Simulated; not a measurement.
# Cl on Fe(110): change of the work function, part 2 of 5

Aim: the work function of Fe(110) at several coverages of Cl (longbridge site), and the dipole that each adsorbate carries.

Plane-wave DFT, PBEsol, built-in PAW (the session's first sound run).

So far, work function, upper face (eV): step 2 (the clean slab) 4.81.

## 3. The covered slab, k-mesh 7×7×1, coverage 0.25 ML

System of this step: Cl/Fe(110). The cell holds 17 atoms: 16 Fe and 1 Cl. Cell: a = 4.971 Å, b = 4.971 Å, c = 25.856 Å, α = 90.0°, β = 90.0°, γ = 70.5°. Vacuum lies along c.

The clean slab as it ended is repeated in the plane and the adsorbate is set on one face; the cell's size fixes the coverage, and the k-mesh shrinks with it to keep the sampling density about even. Adsorbate and upper layers relax, since the dipole depends on the height.

input.yaml reads:

```yaml
crystal:
  lattice:
    - [4.058792924, -2.87, 0.0]
    - [4.058792924, 2.87, 0.0]
    - [0.0, 0.0, 25.8560464217]
  atoms:
    - { symbol: Fe, position: [0.0, 0.0, 0.3480810582], spin: 2.65 }
    - { symbol: Fe, position: [0.25, 0.25, 0.4265693324], spin: 2.31 }
    - { symbol: Fe, position: [0.0, 0.0, 0.5014732803], spin: 2.22 }
    - { symbol: Fe, position: [0.25, 0.25, 0.5747842506], spin: 2.53 }
    - { symbol: Fe, position: [0.0, 0.5, 0.3480810582], spin: 2.65 }
    - { symbol: Fe, position: [0.25, 0.75, 0.4265693324], spin: 2.31 }
    - { symbol: Fe, position: [0.0, 0.5, 0.5014732803], spin: 2.22 }
    - { symbol: Fe, position: [0.25, 0.75, 0.5747842506], spin: 2.53 }
    - { symbol: Fe, position: [0.5, 0.0, 0.3480810582], spin: 2.65 }
    - { symbol: Fe, position: [0.75, 0.25, 0.4265693324], spin: 2.31 }
    - { symbol: Fe, position: [0.5, 0.0, 0.5014732803], spin: 2.22 }
    - { symbol: Fe, position: [0.75, 0.25, 0.5747842506], spin: 2.53 }
    - { symbol: Fe, position: [0.5, 0.5, 0.3480810582], spin: 2.65 }
    - { symbol: Fe, position: [0.75, 0.75, 0.4265693324], spin: 2.31 }
    - { symbol: Fe, position: [0.5, 0.5, 0.5014732803], spin: 2.22 }
    - { symbol: Fe, position: [0.75, 0.75, 0.5747842506], spin: 2.53 }
    - { symbol: Cl, position: [0.0, 0.0, 0.6519189418] }
magnetization:
  spin_polarized: true
kpoints:
  mp_grid: { grid: [7, 7, 1] }
hamiltonian:
  xc: pbesol
scf:
  occupations: { method: fermi_dirac, width: 0.1 }
  convergence: { dr2_threshold: 1.0e-08 }
efield:
  axis: 3
  dipole_correction: true
  ramp_position: 0.97
  ramp_width: 0.06
relax:
  f_tol: 0.02
  max_steps: 60
  constraints: [{ sites: [0, 1, 4, 5, 8, 9, 12, 13] }]
output:
  bader: true
  dos: { projected: true, e_range: [-8, 4] }
  write_potential: true
  write_density: true
  volumetric_format: npy
  elf: true
```

Run with:

```
dft run input.yaml --threads 4 --pin off --max-ram 12288MiB --backend cpu --events-out ev --progress --plain --runs-dir out
```

Numbers of over 12 decimals in the logs are rounded to 6 here.

Output:

```text
[...]
Crystal: 17 atoms, lattice volume = 602.381 Å³
Basis set: ecut = 420 eV, 11799 PW (Γ), exchange–correlation on 72×72×360 points (8 copies of the dense FFT grid, shifted against one another)
Bands: 182, of which v1, the nominal top of the filled ones, is band 132 counted from 1 (131 counted from 0)
Symmetry: 4 space group operations
k-points: 16 of 49
[...]
Starting moments: Σ|m| = 38.84 μB on 16 of 17 sites
[...]
SCF iter   1: F=—  HF=-72235.789152 eV  |F-HF|=—  |Δ(HF+E_count)|=         —  Δρ=4.41e-2 (↑2.05e-2 ↓4.41e-2)  dr2=4.19e1  dr2_m=1.73e0  M=37.565 μB ∫|m|=37.865 μB  β_m=1.00  ethr=3.10e-3  p=-0.000 e·Å  D=-1.04e-6 V/Å  ΔV_dip=0.00 eV  dr2_dipole=1.02e-1  V_vac-E_F(+/−)=7.57/7.57 eV  ⟨swp⟩=9.8  Hψ=30837  notcnv=0  defer=325
[...]
SCF iter  18: F=-72236.363881 eV  HF=-72236.363881 eV  |F-HF|=1.18e-9  |Δ(HF+E_count)|=   1.22e-9  Δρ=2.34e-7 (↑1.90e-7 ↓2.34e-7)  dr2=1.61e-9  dr2_m=2.73e-11  M=39.202 μB ∫|m|=40.527 μB  ethr=1.00e-12  p=-0.034 e·Å  D=-1.02e-2 V/Å  ΔV_dip=0.26 eV  dr2_dipole=1.59e-10  V_vac-E_F(+/−)=5.10/4.84 eV  ⟨swp⟩=14.6  Hψ=41296  notcnv=0
SCF 1 converged in 18 iterations: F = -72236.363881 eV  dr2 = 1.61e-9
[...]
relax step   1: F+E_penalty+E_count = -72236.36388099 eV  Δ(F+E_penalty+E_count) = +0.000e0 eV  max|allowed force component| = 1.465e0 eV/Å  Δτ_max = 0.0000 Å  (18 SCF iters, accepted)
[...]
SCF iter  12: F=-72236.558634 eV  HF=-72236.558634 eV  |F-HF|=2.75e-9  |Δ(HF+E_count)|=   2.46e-8  Δρ=7.05e-7 (↑5.87e-7 ↓7.05e-7)  dr2=8.89e-9  dr2_m=1.17e-9  M=39.143 μB ∫|m|=40.491 μB  ethr=1.87e-12  p=0.005 e·Å  D=1.58e-3 V/Å  ΔV_dip=-0.04 eV  dr2_dipole=1.57e-9  V_vac-E_F(+/−)=4.80/4.84 eV  ⟨swp⟩=12.1  Hψ=41517  notcnv=0
SCF 2 converged in 12 iterations: F = -72236.558634 eV  dr2 = 8.89e-9
relax step   2: F+E_penalty+E_count = -72236.55863450 eV  Δ(F+E_penalty+E_count) = -1.948e-1 eV  max|allowed force component| = 8.354e-1 eV/Å  Δτ_max = 0.1519 Å  (12 SCF iters, accepted)
SCF iter   1: F=—  HF=-72236.662543 eV  |F-HF|=—  |Δ(HF+E_count)|=         —  Δρ=2.91e-3 (↑2.74e-3 ↓2.91e-3)  dr2=1.67e-1  dr2_m=2.32e-2  M=39.074 μB ∫|m|=40.453 μB  β_m=1.00  ethr=5.77e-4  p=0.005 e·Å  D=1.58e-3 V/Å  ΔV_dip=-0.04 eV  dr2_dipole=3.89e-2  V_vac-E_F(+/−)=4.78/4.82 eV  ⟨swp⟩=4.8  Hψ=15004  notcnv=0  defer=580
[...]
SCF iter  13: F=-72236.639730 eV  HF=-72236.639730 eV  |F-HF|=3.81e-9  |Δ(HF+E_count)|=   5.89e-9  Δρ=6.45e-7 (↑3.71e-7 ↓6.45e-7)  dr2=8.02e-9  dr2_m=3.10e-10  M=39.119 μB ∫|m|=40.494 μB  ethr=1.11e-12  p=0.037 e·Å  D=1.12e-2 V/Å  ΔV_dip=-0.29 eV  dr2_dipole=6.99e-10  V_vac-E_F(+/−)=4.55/4.84 eV  ⟨swp⟩=12.2  Hψ=40268  notcnv=0
SCF 3 converged in 13 iterations: F = -72236.639730 eV  dr2 = 8.02e-9
relax step   3: F+E_penalty+E_count = -72236.63973029 eV  Δ(F+E_penalty+E_count) = -8.110e-2 eV  max|allowed force component| = 1.452e-1 eV/Å  Δτ_max = 0.1667 Å  (13 SCF iters, accepted)
SCF iter   1: F=—  HF=-72236.641076 eV  |F-HF|=—  |Δ(HF+E_count)|=         —  Δρ=4.09e-4 (↑4.09e-4 ↓3.03e-4)  dr2=2.97e-3  dr2_m=4.80e-4  M=39.148 μB ∫|m|=40.523 μB  β_m=1.00  ethr=9.64e-6  p=0.037 e·Å  D=1.12e-2 V/Å  ΔV_dip=-0.29 eV  dr2_dipole=1.12e-3  V_vac-E_F(+/−)=4.56/4.85 eV  ⟨swp⟩=3.0  Hψ=10315  notcnv=0  defer=560
[...]
SCF iter  11: F=-72236.641256 eV  HF=-72236.641256 eV  |F-HF|=2.04e-9  |Δ(HF+E_count)|=   5.34e-9  Δρ=3.95e-7 (↑3.95e-7 ↓2.86e-7)  dr2=3.63e-9  dr2_m=2.12e-10  M=39.145 μB ∫|m|=40.521 μB  ethr=2.85e-12  p=0.034 e·Å  D=1.02e-2 V/Å  ΔV_dip=-0.26 eV  dr2_dipole=5.62e-10  V_vac-E_F(+/−)=4.58/4.84 eV  ⟨swp⟩=10.8  Hψ=39738  notcnv=0
SCF 4 converged in 11 iterations: F = -72236.641256 eV  dr2 = 3.63e-9
[...]
relax step   4: F+E_penalty+E_count = -72236.64125571 eV  Δ(F+E_penalty+E_count) = -1.525e-3 eV  max|allowed force component| = 9.958e-3 eV/Å  Δτ_max = 0.0220 Å  (11 SCF iters, accepted)
NSCF: frozen V_eff on 16 k-points
[...]
SCF converged after 11 iterations
Magnetization: 39.1455 μB (151.0727 up, 111.9273 down)
Absolute magnetization: 40.5216 μB (∫|ρ↑−ρ↓|, with the PAW one-centre terms)
[...]
Per-site moments (μB) at R_I (Å): [(2.660336, 1.025266), (2.327931, 0.996397), (2.349601, 0.996432), (2.632069, 0.988272), (2.641248, 1.025266), (2.344503, 0.992721), (2.274458, 0.988272), (2.354056, 0.937037), (2.641248, 1.025266), (2.344503, 0.992721), (2.274458, 0.988272), (2.354056, 0.937037), (2.642809, 1.025266), (2.327931, 0.996397), (2.053844, 0.965103), (2.632069, 0.988272), (0.079198, 0.937037)]
Free energy (F): -72236.641256 eV
[...]
Internal energy: -72236.075137 eV  (E = F + TS)
E sigma→0 (E₀):  -72236.358196 eV
Entropy (-TS):   -0.566119 eV (-33.301 meV/atom)
Fermi energy:    2.751006 eV
Dipole field:    D = 0.010225 V/Å  (p = 0.034038 e·Å, saw-weighted, corrected)
Work function:   Φ+ = 4.5772 eV   Φ− = 4.8416 eV
[...]
--- Forces (eV/Å), atoms counted from 1 ---
  atom   1  Fe     0.00000000     0.00000000     0.56581934
  atom   2  Fe    -0.00557792     0.00000000    -0.58592961
  atom   3  Fe     0.00000000     0.00000000     0.00995801
  atom   4  Fe    -0.00472009     0.00000000    -0.00728890
  atom   5  Fe    -0.00000000     0.00000000     0.60892559
  atom   6  Fe     0.00000000     0.02052501    -0.61826221
  atom   7  Fe     0.00000000     0.00000000     0.00399348
  atom   8  Fe     0.00000000    -0.00123676    -0.00311909
  atom   9  Fe    -0.00000000     0.00000000     0.60892559
  atom  10  Fe     0.00000000    -0.02052501    -0.61826221
  atom  11  Fe     0.00000000     0.00000000     0.00399348
  atom  12  Fe     0.00000000     0.00123676    -0.00311909
  atom  13  Fe     0.00000000     0.00000000     0.62634682
  atom  14  Fe     0.00557792     0.00000000    -0.58592961
  atom  15  Fe     0.00000000     0.00000000    -0.00062663
  atom  16  Fe     0.00472009     0.00000000    -0.00728890
  atom  17  Cl     0.00000000     0.00000000     0.00189903
  max |Σ_I F_I| component: 3.51e-5 eV/Å
--- Band table (eV; the first three rows and the last of 32) ---
  k-point 0 ↑: bands = [... 128 lower, 1.6428, 1.6506, 1.6550, 1.6627, 1.6909, 1.7668, 1.7743, 1.9686, ... 46 higher]
  k-point 1 ↑: bands = [... 128 lower, 1.6169, 1.6457, 1.6981, 1.7062, 1.7221, 1.7415, 1.7663, 1.8076, ... 46 higher]
  k-point 2 ↑: bands = [... 128 lower, 1.5880, 1.6064, 1.6604, 1.6767, 1.6999, 1.7381, 1.7485, 1.7753, ... 46 higher]
  k-point 15 ↓: bands = [... 128 lower, 3.7885, 3.8543, 3.9381, 3.9557, 3.9672, 4.0793, 4.1970, 4.2157, ... 46 higher]
--- Relaxed structure (4 steps of the walk, 4 accepted, 0 SCFs on fresh bases) ---
  F+E_penalty+E_count = -72236.64125571 eV   max|allowed force component| = 9.958e-3 eV/Å
  atoms:
    - { symbol: Fe, position: [0.0, 0.0, 0.348081] }
    - { symbol: Fe, position: [0.25, 0.25, 0.426569] }
    - { symbol: Fe, position: [0.0, 0.0, 0.501722] }
    - { symbol: Fe, position: [0.248132, 0.248132, 0.575916] }
    - { symbol: Fe, position: [0.0, 0.5, 0.348081] }
    - { symbol: Fe, position: [0.250000, 0.75, 0.426569] }
    - { symbol: Fe, position: [0.0, 0.5, 0.501718] }
    - { symbol: Fe, position: [0.265652, 0.734348, 0.575326] }
    - { symbol: Fe, position: [0.5, 0.0, 0.348081] }
    - { symbol: Fe, position: [0.75, 0.250000, 0.426569] }
    - { symbol: Fe, position: [0.5, 0.0, 0.501718] }
    - { symbol: Fe, position: [0.734348, 0.265652, 0.575326] }
    - { symbol: Fe, position: [0.5, 0.5, 0.348081] }
    - { symbol: Fe, position: [0.75, 0.75, 0.426569] }
    - { symbol: Fe, position: [0.5, 0.5, 0.501289] }
    - { symbol: Fe, position: [0.751868, 0.751868, 0.575916] }
    - { symbol: Cl, position: [0.0, 0.0, 0.640446] }
--- Bader charges: 17 sites ---
  site symbol  charge [e]  shift [e]    m [muB]
     0     Fe     -0.0161     0.0001     2.7134
     1     Fe      0.0161     0.0001     2.2983
     2     Fe      0.0256     0.0001     2.3254
     3     Fe      0.1395     0.0003     2.6670
     4     Fe     -0.0169     0.0001     2.6910
     5     Fe      0.0144     0.0000     2.3156
     6     Fe      0.0246     0.0000     2.2523
     7     Fe      0.1226     0.0007     2.3954
     8     Fe     -0.0169     0.0001     2.6910
     9     Fe      0.0144     0.0000     2.3156
    10     Fe      0.0246     0.0000     2.2523
    11     Fe      0.1226     0.0007     2.3954
    12     Fe     -0.0124     0.0001     2.6880
    13     Fe      0.0160     0.0001     2.2983
    14     Fe     -0.0244     0.0002     2.0314
    15     Fe      0.1395     0.0003     2.6670
    16     Cl     -0.5730     0.0021     0.1479
  estimated error of the sums over rays = 6.2e-4 e
```

Wall time 16 min (4 threads of Arm Neoverse V1, shared host); peak memory 4.4 GiB; 61 min of CPU time.

Step by step:

```tsv
step	energy less that of the first step (eV)	largest force component (eV/Å)
1	0.0000	1.4649
2	-0.1948	0.8354
3	-0.2758	0.1452
4	-0.2774	0.0100
```

Forces are held to the 4 operations that the run works with; a distortion that breaks them can't arise in this run.

The atoms that moved most (Å):

```tsv
atom	dx	dy	dz	length
Cl17	0.000	0.000	-0.297	0.297
Fe8	0.000	-0.090	0.014	0.091
Fe12	0.000	0.090	0.014	0.091
Fe16	0.015	0.000	0.029	0.033
Fe4	-0.015	0.000	0.029	0.033
Fe3	0.000	0.000	0.006	0.006
Fe7	0.000	0.000	0.006	0.006
Fe11	0.000	0.000	0.006	0.006
```

The relaxed structure:

```xyz
17
Lattice="4.0588 -2.8700 0.0000 4.0588 2.8700 0.0000 0.0000 0.0000 25.8560" Properties=species:S:1:pos:R:3
Fe    0.0000    0.0000    9.0000
Fe    2.0294    0.0000   11.0294
Fe    0.0000    0.0000   12.9726
Fe    2.0142    0.0000   14.8909
Fe    2.0294    1.4350    9.0000
Fe    4.0588    1.4350   11.0294
Fe    2.0294    1.4350   12.9725
Fe    4.0588    1.3452   14.8756
Fe    2.0294   -1.4350    9.0000
Fe    4.0588   -1.4350   11.0294
Fe    2.0294   -1.4350   12.9725
Fe    4.0588   -1.3452   14.8756
Fe    4.0588    0.0000    9.0000
Fe    6.0882    0.0000   11.0294
Fe    4.0588    0.0000   12.9614
Fe    6.1034    0.0000   14.8909
Cl    0.0000    0.0000   16.5594
```

This step gave:

| Item | Value |
| --- | --- |
| energy at zero smearing | -72236.3582 eV |
| total moment | 39.15 μB |
| work function, upper face | 4.577 eV |
| work function, lower face | 4.842 eV |
| dipole along the normal | 0.03404 e·Å |
| step between the vacuum levels | -0.2644 eV |

Running mean over 2.029 Å of the planar mean; the ramp of the sawtooth is left out. Table of electron's electrostatic potential energy less the Fermi level by z:

```tsv
z (Å)	electron's electrostatic potential energy less the Fermi level (eV)
3.5	4.84
4.0	4.84
4.5	4.84
5.0	4.84
5.5	4.82
6.0	4.77
6.5	4.60
7.0	4.01
7.5	1.79
8.0	-3.10
8.5	-7.74
9.0	-9.34
9.5	-9.44
10.0	-9.41
10.5	-9.41
11.0	-9.50
11.5	-9.97
12.0	-10.3
12.5	-9.99
13.0	-9.68
13.5	-10.3
14.0	-10.6
14.5	-10.2
15.0	-9.80
15.5	-8.46
16.0	-4.54
16.5	-0.560
17.0	1.27
17.5	2.66
18.0	3.91
18.5	4.45
19.0	4.55
19.5	4.57
20.0	4.58
20.5	4.58
21.0	4.58
21.5	4.58
22.0	4.58
22.5	4.58
```

The density of states has structure finer than the step of the table below, so its rows give means over 0.25 eV, whole bins alone (the curve runs from -8 to 1.98 eV). Peaks (eV: height): total -1.590: 49.7, -1.500: 44.8, -1.200: 63.9, -0.990: 52.7, -0.870: 49.2, 1.740: 44.1, 1.890: 48.5; up -3.100: 32.0, -2.710: 24.2, -1.500: 28.6, -1.110: 38.0, -0.990: 40.1, -0.930: 31.8, -0.780: 26.3; down -1.590: 29.1, -1.200: 29.9, 1.290: 24.9, 1.560: 33.3, 1.620: 36.3, 1.740: 41.1, 1.890: 46.5.

Density of states against energy, zero at the Fermi level; means over each step; values in states/eV a cell:

```tsv
energy (eV)	total	up	down
-7.75	0.963	0.518	0.445
-7.50	1.03	0.530	0.500
-7.25	1.10	0.588	0.509
-7.00	1.85	1.30	0.552
-6.75	2.55	1.64	0.907
-6.50	3.77	2.24	1.53
-6.25	4.69	2.64	2.06
-6.00	6.13	4.21	1.92
-5.75	7.21	3.92	3.29
-5.50	5.83	1.40	4.43
-5.25	5.07	2.54	2.53
-5.00	4.38	3.30	1.09
-4.75	9.25	7.48	1.77
-4.50	10.8	9.58	1.24
-4.25	13.8	11.4	2.37
-4.00	14.8	12.6	2.20
-3.75	15.6	12.3	3.35
-3.50	15.5	11.1	4.37
-3.25	27.3	21.8	5.42
-3.00	24.4	19.5	4.88
-2.75	29.6	20.2	9.35
-2.50	27.3	18.7	8.58
-2.25	22.2	13.6	8.62
-2.00	16.5	9.65	6.81
-1.75	24.0	14.4	9.59
-1.50	40.0	22.9	17.0
-1.25	49.5	30.6	18.9
-1.00	47.7	32.1	15.6
-0.75	35.4	18.9	16.5
-0.50	26.3	11.1	15.2
-0.25	25.6	13.4	12.1
0.00	16.0	8.34	7.65
0.25	10.9	3.67	7.22
0.50	11.8	2.85	8.94
0.75	14.3	2.69	11.6
1.00	19.0	2.77	16.2
1.25	23.2	2.72	20.5
1.50	28.3	2.94	25.3
1.75	33.3	2.92	30.4
```

Projected DOS per atom over height of the atomic layer and energy from the Fermi level. Layers: Fe4 Fe4 Fe4 Fe4 Cl from below.

Ten even steps from '0' (0.02 states/eV) to '9' (3.63 states/eV), each cell a mean:
```
55540
33340
22230
21110
32220
54440
79860
76670
42230
43340
44440
44430
22220
22221
12210
00001
00007
00019
00004
00001
00000
00000
```
Columns: height of the atomic layer (Å) from 9 to 16.6 (not evenly spaced); rows upwards: energy from the Fermi level (eV) from -7.96 to 1.95.

Projected DOS per atom, spin up over height of the atomic layer and energy from the Fermi level. Layers: Fe4 Fe4 Fe4 Fe4 Cl from below.

Ten even steps from '_' (0.01 states/eV) to '@' (2.35 states/eV), each cell a mean:
```
__________
__________
__________
__________
..::--..__
::----::__
**@@@@**..
%%++++##__
==....--__
++::::==__
++==--==__
++++++++__
::::::--__
::----::__
..::--..__
____..____
________..
______..@@
________==
________..
__________
__________
```
Columns: height of the atomic layer (Å) from 9 to 16.6 (not evenly spaced); rows upwards: energy from the Fermi level (eV) from -7.96 to 1.95.

Projected DOS per atom, spin down over height of the atomic layer and energy from the Fermi level. Layers: Fe4 Fe4 Fe4 Fe4 Cl from below.

Values in states/eV, 22 rows by 5 columns, each cell a mean:
```
1.81 1.84 1.79 1.65 0.18
1.30 1.26 1.27 1.40 0.11
0.95 0.65 0.68 1.06 0.09
0.63 0.31 0.29 0.58 0.06
0.85 0.33 0.26 0.52 0.04
1.27 0.67 0.59 1.03 0.04
1.16 1.06 0.87 1.02 0.05
0.78 1.12 1.19 0.93 0.06
0.32 0.49 0.61 0.45 0.04
0.39 0.55 0.58 0.45 0.08
0.31 0.54 0.65 0.41 0.13
0.19 0.36 0.39 0.23 0.11
0.18 0.26 0.28 0.18 0.13
0.12 0.15 0.15 0.10 0.14
0.08 0.11 0.14 0.04 0.18
0.07 0.06 0.10 0.03 0.42
0.06 0.08 0.09 0.16 2.42
0.03 0.08 0.05 0.13 1.28
0.04 0.07 0.05 0.09 0.57
0.01 0.04 0.06 0.04 0.12
0.01 0.04 0.05 0.02 0.04
0.01 0.03 0.03 0.01 0.02
```
Columns: height of the atomic layer (Å) from 9 to 16.6 (not evenly spaced); rows upwards: energy from the Fermi level (eV) from -7.96 to 1.95.

Site moment by atom:

```tsv
atom	site moment (μB)
Fe1	2.66
Fe2	2.33
Fe3	2.35
Fe4	2.63
Fe5	2.64
Fe6	2.34
Fe7	2.27
Fe8	2.35
Fe9	2.64
Fe10	2.34
Fe11	2.27
Fe12	2.35
Fe13	2.64
Fe14	2.33
Fe15	2.05
Fe16	2.63
Cl17	0.08
```

Spin density in the ca plane at fractional y = 0.000, with atoms of Fe and Cl within 0.2 Å of it.

Ten even steps from '0' (0.0 e/Å³) to '9' (5.3 e/Å³), each cell a mean:
```
00146200000001451000000000000000000000000000
00000000000000000000000000000000000000000000
00000000000000000000000000000000000000000000
00000000000000000000000000000000000000000000
00001000000000000000000000000000000000000000
00146200000001451000000000000000000000000000
00169300000001672000000000000000000000000000
00022100000000220000000000000000000000000000
00000000000000000000000000000000000000000000
00000000000000000000000000000000000000000000
00000000000000000000000000000000000000000000
00022100000000220000000000000000000000000000
00179300000001782000000000000000000000000000
```
Columns run along c (16.0 Å, from fractional 0.30 to 0.92 of the cell), rows up along a (5.0 Å). Atoms in or near the plane, at fractional coordinates: Fe at (0.35, 0.00), Fe at (0.50, 0.00), Fe at (0.35, 0.50), Fe at (0.50, 0.50), Cl at (0.64, 0.00).

Valence density in the ca plane at fractional y = 0.000, with atoms of Fe and Cl within 0.2 Å of it. It is the smooth field of the valence electrons, not physical close to the nuclei.

Ten steps, logarithmic in the rise over the least value, from '0' (0 e/Å³) to '9' (27 e/Å³), each cell a mean:
```
01589621111125886211113433320000000000000000
01245311111113553111112333210000000000000000
00112111111111221111111121100000000000000000
00112111111111221111111000000000000000000000
01255311111113553111110000000000000000000000
01589621111125886211110000000000000000000000
01599731111126997211110000000000000000000000
01467521111114775211110000000000000000000000
00133211111112332111110000000000000000000000
00111111111111111111111111000000000000000000
00133211111112332111111232210000000000000000
01467521111114775211112344310000000000000000
01699731111126997211113423420000000000000000
```
Columns run along c (16.0 Å, from fractional 0.30 to 0.92 of the cell), rows up along a (5.0 Å). Atoms in or near the plane, at fractional coordinates: Fe at (0.35, 0.00), Fe at (0.50, 0.00), Fe at (0.35, 0.50), Fe at (0.50, 0.50), Cl at (0.64, 0.00).

ELF of down spins in the ca plane at fractional y = 0.000, with atoms of Fe and Cl within 0.2 Å of it. It is the smooth field of the valence electrons, not physical close to the nuclei.

Ten even steps from '0' (0.00) to '9' (0.89), each cell a mean:
```
00388514544424884144348867997410000000000000
10134225434531332254236999986310000000000000
33322345434553223554324688763100000000000000
33322345434553223554333344321000000000000000
10134225434532342244344211000000000000000000
00388514544424884245455420000000000000000000
00489614545415995245555420000000000000000000
00266314444422663244444310000000000000000000
22122235434542222354333222110000000000000000
34333355434554334554323566642100000000000000
22122235434542222454225899975200000000000000
00266314444522663244237989997410000000000000
00499624555415995244348736998410000000000000
```
Columns run along c (16.0 Å, from fractional 0.30 to 0.92 of the cell), rows up along a (5.0 Å). Atoms in or near the plane, at fractional coordinates: Fe at (0.35, 0.00), Fe at (0.50, 0.00), Fe at (0.35, 0.50), Fe at (0.50, 0.50), Cl at (0.64, 0.00).

The relaxation took 4 steps and lowered the energy by 0.28 eV; the largest force on the free atoms ends at 0.0100 eV/Å.

By hand: a sheet of dipoles makes a step −p/(ε₀A) in the electron's potential. With e/ε₀ = 180.95 V·Å, p = 0.03404 e·Å and A = 23.30 Å², that is −180.95 × (0.03404) / 23.30 = -0.264 eV, and the two vacuum levels of the run differ by -0.264 eV.

The covered face has 4.58 eV, -0.24 eV against the clean one; the bare back face has moved by -0.01 eV, a measure of how thin the slab is.

[end of part 2 of 5]

[Logs are printed without paths, hosts, clocks, repeated set-up lines and the standing remarks that a program may print on its own settings, such as how far it seeks lower states.]

[Hosts, paths, dates, database ids (printed as entryN), source tags and the programs' standing remarks are cut or masked in the printed files.]

[Maps of the electrostatic potential energy from the program leave out the sawtooth potential of an applied field or a dipole correction, so their vacuum need not be flat; planar profiles and work functions include it.]
